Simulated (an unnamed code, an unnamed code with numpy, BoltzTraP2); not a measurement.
# LaCuS2 (invented, alpha-NaFeO2 type): deformation potentials from strained cells, part 2 of 2

What does a small strain do to the gap and valleys of LaCuS2 (invented, alpha-NaFeO2 type)? The cell was relaxed beforehand at this level; its volume lies 2.6 % over that of the starting entry.

unnamed code; DFT PBE, scalar-relativistic, plane waves, PAW.

So far. Step 5 (Strained cell: uniform, -0.5 %): The pressure is 1.06 GPa.

## Step 7: Strained cell: along x, -0.5 %

The opposite sign, so that central differences cancel the even orders.

The cell differs from the one that the last finished run ended in (γ 39.6 → 39.2°; other edges change by under 0.2 %).

input.yaml reads:

```yaml
crystal:
  lattice:
    - [2.063124454, 1.1971309651, 5.6700580961]
    - [-2.063124454, 1.1971309651, 5.6700580961]
    - [0.0, -2.3942623783, 5.6700580015]
  atoms:
    - { symbol: Cu, position: [1.0, 0.0, 0.0] }
    - { symbol: La, position: [0.5, 0.5, 0.5] }
    - { symbol: S, position: [0.2596274922, 0.2596274922, 0.2596274922] }
    - { symbol: S, position: [0.7403725078, 0.7403725078, 0.7403725078] }
kpoints:
  mp_grid: { grid: [6, 6, 6] }
hamiltonian:
  xc: pbe
scf:
  occupations: { method: gaussian, width: 0.01 }
  n_extra_bands: 7
output:
  forces: true
  stress: true
  eigenvalues: true
  eigenstates:
    kpoints:
      - [0.0, 0.5, 0.5]
      - [0.5, 0.0, 0.5]
      - [0.5, 0.5, 0.0]
      - [-0.236234041, -0.236234041, -0.436743326]
      - [-0.236234041, -0.436743326, -0.236234041]
      - [-0.436743326, -0.236234041, -0.236234041]
      - [0.0, 0.0, 0.0]
      - [-0.246241944, 0.5, 0.246241944]
      - [-0.246241944, 0.246241944, 0.5]
      - [0.5, -0.246241944, 0.246241944]
  write_potential: true
  volumetric_format: npy
relax:
  adjacent_minimum: "off"
  f_tol: 0.002
  max_steps: 30
```

The run is started by

```sh
$ dft run input.yaml --threads 2 --pin off --max-ram 5120MiB --backend cpu --events-out ev --progress --plain --runs-dir out
```

Numbers of over 12 decimals in the logs are rounded to 6 here.

Output:

```text
[...]
Crystal: 4 atoms, lattice volume = 84.024 Å³
Basis set: ecut = 420 eV, 1635 PW (Γ), FFT grids on a1−a2, a2, −a2+a3, exchange–correlation on 60×90×60 points (8 copies of the dense FFT grid, shifted against one another)
Bands: 28, of which v1, the nominal top of the filled ones, is band 21 counted from 1 (20 counted from 0)
Symmetry: 4 space group operations
[...]
--- Relaxed structure (4 steps of the walk, 4 accepted, 0 SCFs on fresh bases) ---
  F+E_penalty+E_count = -14684.28294023 eV   max|allowed force component| = 1.523e-3 eV/Å
  atoms:
    - { symbol: Cu, position: [1.0, -5.551115123125783e-17, 0.0] }
    - { symbol: La, position: [0.500000, 0.500000, 0.500000] }
    - { symbol: S, position: [0.260721, 0.260721, 0.257882] }
    - { symbol: S, position: [0.739279, 0.739279, 0.742118] }
[key lines of the parts left out:]
SCF converged after 4 iterations
Free energy (F): -14684.282940 eV
Fermi energy:    10.562586 eV
P = ⅓ Tr σ = 0.3745 GPa (3.745 kbar)
```

Wall time 22 s (2 threads of Arm Neoverse V1, shared host); peak memory 0.48 GiB.

Relaxation path:

```
step  energy less that of the first step (eV)  largest force component (eV/Å)
   1                                   0.0000                          0.0300
   2                                  -0.0002                          0.0261
   3                                  -0.0003                          0.0015
   4                                  -0.0003                          0.0015
```

The run keeps the 4 symmetry operations that it works with, so distortions that break them were not tested.

Final coordinates:

```cif
data_structure
_symmetry_space_group_name_H-M 'P 1'
_symmetry_Int_Tables_number 1
_cell_length_a 6.1514
_cell_length_b 6.1514
_cell_length_c 6.1548
_cell_angle_alpha 39.335
_cell_angle_beta 39.335
_cell_angle_gamma 39.193
_cell_volume 84.02
loop_
_atom_site_label
_atom_site_type_symbol
_atom_site_fract_x
_atom_site_fract_y
_atom_site_fract_z
_atom_site_occupancy
Cu1 Cu 0.00000 0.00000 0.00000 1
La2 La 0.50000 0.50000 0.50000 1
S3 S 0.26072 0.26072 0.25788 1
S4 S 0.73928 0.73928 0.74212 1
```

From the run's Fermi level; bands 1 to 21 are filled. Levels at the listed points:

```
     k1       k2       k3  band 19 (eV)  band 20 (eV)  band 21 (eV)  band 22 (eV)  band 23 (eV)  band 24 (eV)
      0      0.5      0.5         -1.97        -1.286         -1.11         0.772         1.776         1.896
    0.5        0      0.5         -1.97        -1.286         -1.11         0.772         1.776         1.896
    0.5      0.5        0        -1.972        -1.272        -1.119        0.7603         1.772           1.9
-0.2362  -0.2362  -0.4367         -1.71        -1.422         -1.35         1.076         1.419         1.857
-0.2362  -0.4367  -0.2362          -1.7        -1.435        -1.338         1.082         1.452         1.847
-0.4367  -0.2362  -0.2362          -1.7        -1.435        -1.338         1.082         1.452         1.847
      0        0        0        -1.539         -1.46        -1.447          1.32         1.633         1.887
-0.2462      0.5   0.2462        -1.885       -0.9389       -0.6935         1.263         1.398         1.946
-0.2462   0.2462      0.5        -1.884       -0.9151       -0.7091         1.263         1.395         1.943
    0.5  -0.2462   0.2462        -1.885       -0.9389       -0.6935         1.263         1.398         1.946
```

From the first step to the last the energy fell by 0.000 eV, and the largest move was 0.007 Å (S3 and 1 other atom alike).

## Step 8: Strained cell: along z, +0.5 %

A stretch along z gives the potentials and stresses for that axis.

The cell differs from the one that the last finished run ended in (a 6.151 → 6.181 Å, b 6.151 → 6.181 Å, c 6.155 → 6.181 Å).

Changes to input.yaml since step 7:

```diff
@@ -2,5 +2,5 @@
   lattice:
-    - [2.063124454, 1.1971309651, 5.6700580961]
-    - [-2.063124454, 1.1971309651, 5.6700580961]
-    - [0.0, -2.3942623783, 5.6700580015]
+    - [2.0734919136, 1.1971309651, 5.6984083866]
+    - [-2.0734919136, 1.1971309651, 5.6984083866]
+    - [0.0, -2.3942623783, 5.6984082915]
   atoms:
```

Output:

```text
[...]
Crystal: 4 atoms, lattice volume = 84.869 Å³
Basis set: ecut = 420 eV, 1639 PW (Γ), FFT grids on a1−a2, a2, −a2+a3, exchange–correlation on 60×90×60 points (8 copies of the dense FFT grid, shifted against one another)
Bands: 28, of which v1, the nominal top of the filled ones, is band 21 counted from 1 (20 counted from 0)
Symmetry: 12 space group operations
[...]
--- Relaxed structure (3 steps of the walk, 2 accepted, 0 SCFs on fresh bases) ---
  F+E_penalty+E_count = -14684.28306425 eV   max|allowed force component| = 5.375e-5 eV/Å
  atoms:
    - { symbol: Cu, position: [1.0, 5.551115123125783e-17, 0.0] }
    - { symbol: La, position: [0.500000, 0.500000, 0.500000] }
    - { symbol: S, position: [0.259465, 0.259465, 0.259465] }
    - { symbol: S, position: [0.740535, 0.740535, 0.740535] }
[key lines of the parts left out:]
SCF converged after 6 iterations
Free energy (F): -14684.283064 eV
Fermi energy:    10.421856 eV
P = ⅓ Tr σ = -0.2726 GPa (-2.726 kbar)
```

It took 9.5 s on 2 threads; peak memory 0.43 GiB.

From the run's Fermi level; bands 1 to 21 are filled. Levels at the listed points:

```
     k1       k2       k3  band 19 (eV)  band 20 (eV)  band 21 (eV)  band 22 (eV)  band 23 (eV)  band 24 (eV)
      0      0.5      0.5        -1.942        -1.275        -1.112        0.7786         1.754         1.872
    0.5        0      0.5        -1.942        -1.275        -1.112        0.7786         1.754         1.872
    0.5      0.5        0        -1.942        -1.275        -1.112        0.7786         1.754         1.872
-0.2362  -0.2362  -0.4367         -1.69         -1.42        -1.334         1.074         1.433         1.843
-0.2362  -0.4367  -0.2362         -1.69         -1.42        -1.334         1.074         1.433         1.843
-0.4367  -0.2362  -0.2362         -1.69         -1.42        -1.334         1.074         1.433         1.843
      0        0        0         -1.55        -1.444        -1.444         1.275         1.623         1.908
-0.2462      0.5   0.2462        -1.862       -0.9379       -0.7105         1.262          1.39         1.919
-0.2462   0.2462      0.5        -1.862       -0.9379       -0.7105         1.262          1.39         1.919
    0.5  -0.2462   0.2462        -1.862       -0.9379       -0.7105         1.262          1.39         1.919
```

## Step 9: Strained cell: along z, -0.5 %

The same strain reversed: the difference of the two runs gives the linear term.

The cell differs from the one that the last finished run ended in (a 6.181 → 6.129 Å, b 6.181 → 6.129 Å, c 6.181 → 6.129 Å, α 39.2 → 39.5°, β 39.2 → 39.5°, γ 39.2 → 39.5°).

Changes to input.yaml since step 8:

```diff
@@ -2,5 +2,5 @@
   lattice:
-    - [2.0734919136, 1.1971309651, 5.6984083866]
-    - [-2.0734919136, 1.1971309651, 5.6984083866]
-    - [0.0, -2.3942623783, 5.6984082915]
+    - [2.0734919136, 1.1971309651, 5.6417078056]
+    - [-2.0734919136, 1.1971309651, 5.6417078056]
+    - [0.0, -2.3942623783, 5.6417077115]
   atoms:
```

Output:

```text
[...]
Crystal: 4 atoms, lattice volume = 84.024 Å³
Basis set: ecut = 420 eV, 1633 PW (Γ), FFT grids on a1−a2, a2, −a2+a3, exchange–correlation on 60×90×60 points (8 copies of the dense FFT grid, shifted against one another)
Bands: 28, of which v1, the nominal top of the filled ones, is band 21 counted from 1 (20 counted from 0)
Symmetry: 12 space group operations
[...]
--- Relaxed structure (3 steps of the walk, 2 accepted, 0 SCFs on fresh bases) ---
  F+E_penalty+E_count = -14684.28306197 eV   max|allowed force component| = 4.491e-5 eV/Å
  atoms:
    - { symbol: Cu, position: [1.0, 5.551115123125783e-17, 0.0] }
    - { symbol: La, position: [0.500000, 0.500000, 0.500000] }
    - { symbol: S, position: [0.259761, 0.259761, 0.259761] }
    - { symbol: S, position: [0.740239, 0.740239, 0.740239] }
[key lines of the parts left out:]
SCF converged after 6 iterations
Free energy (F): -14684.283062 eV
Fermi energy:    10.565943 eV
P = ⅓ Tr σ = 0.2985 GPa (2.985 kbar)
```

Run time: 9.4 s. Hardware: 2 threads; peak memory 0.43 GiB.

From the run's Fermi level; bands 1 to 21 are filled. Levels at the listed points:

```
     k1       k2       k3  band 19 (eV)  band 20 (eV)  band 21 (eV)  band 22 (eV)  band 23 (eV)  band 24 (eV)
      0      0.5      0.5        -1.984        -1.291        -1.122        0.7789         1.772         1.893
    0.5        0      0.5        -1.984        -1.291        -1.122        0.7789         1.772         1.893
    0.5      0.5        0        -1.984        -1.291        -1.122        0.7789         1.772         1.893
-0.2362  -0.2362  -0.4367        -1.713        -1.441        -1.352         1.056         1.456         1.847
-0.2362  -0.4367  -0.2362        -1.713        -1.441        -1.352         1.056         1.456         1.847
-0.4367  -0.2362  -0.2362        -1.713        -1.441        -1.352         1.056         1.456         1.847
      0        0        0        -1.527        -1.463        -1.463         1.299         1.629         1.903
-0.2462      0.5   0.2462        -1.898       -0.9431       -0.7069         1.263         1.401         1.942
-0.2462   0.2462      0.5        -1.898       -0.9431       -0.7069         1.263         1.401         1.942
    0.5  -0.2462   0.2462        -1.898       -0.9431       -0.7069         1.263         1.401         1.942
```

## Step 10: Deformation potentials

Levels of different cells share no zero. Differences between bands need none; single edges are taken against a deep semicore band.

This step: DFT PBE, scalar-relativistic, plane waves, PAW (unnamed code with numpy post-processing).

This step gave:

- modulus for uniform scaling (Voigt): 67.4 GPa
- conduction volume potential: -1.027 eV, from the deepest semicore band
- valence volume potential: -3.831 eV, from the deepest semicore band
- longitudinal constants: 87.9, 87.9, 76 GPa, along x, y and z of the run's Cartesian frame, ions relaxed
- effective acoustic potentials: 2.97, 4.12 eV, electrons and holes, as the scattering model takes them: the volume part, with a shear part where a uniaxial potential or b and d were obtained; below cubic symmetry the r.m.s. over the strain directions that were run, each counted once
- bulk modulus: 63.8 GPa
- volume deformation potential of the gap: 2.804 eV, dE_gap/dlnV
- pressure coefficient of the gap: -30.3 meV/GPa

Central differences at +-0.005; hydro per unit volume strain; mean over a degenerate set; potential at the nuclei: smooth potential under a Gaussian of 0.2 Å, mean over atoms; neither reference gives absolute potentials. Deformation, by row:

```
strain        band             point  kx (Å⁻¹)  ky (Å⁻¹)  kz (Å⁻¹)  dE/d(strain), from the electrostatic potential at the nuclei (eV)  the same from the deepest semicore band (eV)  lowest branch less the mean (eV)  highest branch less the mean (eV)
 hydro  conduction                 F     0.758     0.437    -0.369                                                                  -                                        -1.027                                 -                                  -
 hydro  conduction  (0.24,0.24,0.44)         0     0.351    -0.336                                                                  -                                        -3.781                                 -                                  -
 hydro  conduction                 Γ         0         0         0                                                                  -                                        -7.609                                 -                                  -
 hydro     valence   (0.25,0.5,0.75)     0.384     0.666    -0.554                                                                  -                                        -3.831                                 -                                  -
    xx  conduction                 F     0.758     0.437    -0.369                                                                  -                                        -0.282                                 -                                  -
    xx  conduction                 F         0    -0.875    -0.369                                                                  -                                         2.052                                 -                                  -
    xx  conduction  (0.24,0.24,0.44)         0     0.351    -0.336                                                                  -                                        -3.796                                 -                                  -
    xx  conduction  (0.24,0.24,0.44)     0.304    -0.175    -0.336                                                                  -                                        -4.995                                 -                                  -
    xx  conduction                 Γ         0         0         0                                                                  -                                        -8.224                                 -                                  -
    xx     valence   (0.25,0.5,0.75)     0.384     0.666    -0.554                                                                  -                                        -4.609                                 -                                  -
    xx     valence   (0.25,0.5,0.75)     0.769         0     0.554                                                                  -                                        -1.561                                 -                                  -
    zz  conduction                 F     0.758     0.437    -0.369                                                                  -                                        -4.022                                 -                                  -
    zz  conduction  (0.24,0.24,0.44)         0     0.351    -0.336                                                                  -                                        -2.166                                 -                                  -
    zz  conduction                 Γ         0         0         0                                                                  -                                        -6.362                                 -                                  -
    zz     valence   (0.25,0.5,0.75)     0.384     0.666    -0.554                                                                  -                                        -4.361                                 -                                  -
```

One per cent more volume, by uniform scaling, moves the gap of 1.49 eV by +28 meV.

## Step 11: Results

```yaml
modulus_for_uniform_scaling_voigt: 67.4 GPa
conduction_volume_potential: -1.027 eV, from the deepest semicore band
valence_volume_potential: -3.831 eV, from the deepest semicore band
longitudinal_constants: 87.9, 87.9, 76 GPa, along x, y and z of the run's Cartesian frame, ions relaxed
effective_acoustic_potentials: 2.97, 4.12 eV, electrons and holes, as the scattering model takes them: the volume part, with a shear part where a uniaxial potential or b and d were obtained; below cubic symmetry the r.m.s. over the strain directions that were run, each counted once
bulk_modulus: 63.8 GPa
volume_deformation_potential_of_the_gap: 2.804 eV, dE_gap/dlnV
pressure_coefficient_of_the_gap: -30.3 meV/GPa
```

The gap changes by 2.80 eV per unit of uniform volume strain, and by -30 meV per GPa of hydrostatic pressure. Uniform shrinking of the cell narrows the gap. Pressure strains the axes unevenly, so the pressure coefficient follows from the strain along each axis and is not the volume potential over the bulk modulus. Differences between bands need no reference. Shifts of a single edge depend on the reference, and the one used here is not absolute. Spin–orbit coupling is left out, which can shift and split bands of the heavier elements. The structure was built on a prototype and is not known to exist; its stability against other structures was not tested. A zone-centre mode is imaginary: this structure is unstable and would distort. Below cubic symmetry pressure strains the axes unequally, so the pressure coefficient is built from the potentials along the axes and differs from −a/B.

[Launcher and loader lines and one remark on files are left out of these logs.]

[Logs are printed without paths, hosts, clocks, repeated set-up lines and the standing remarks that a program may print on its own settings, such as how far it seeks lower states.]

[Hosts, paths, dates, database ids (printed as entryN), source tags and the programs' standing remarks are cut or masked in the printed files.]
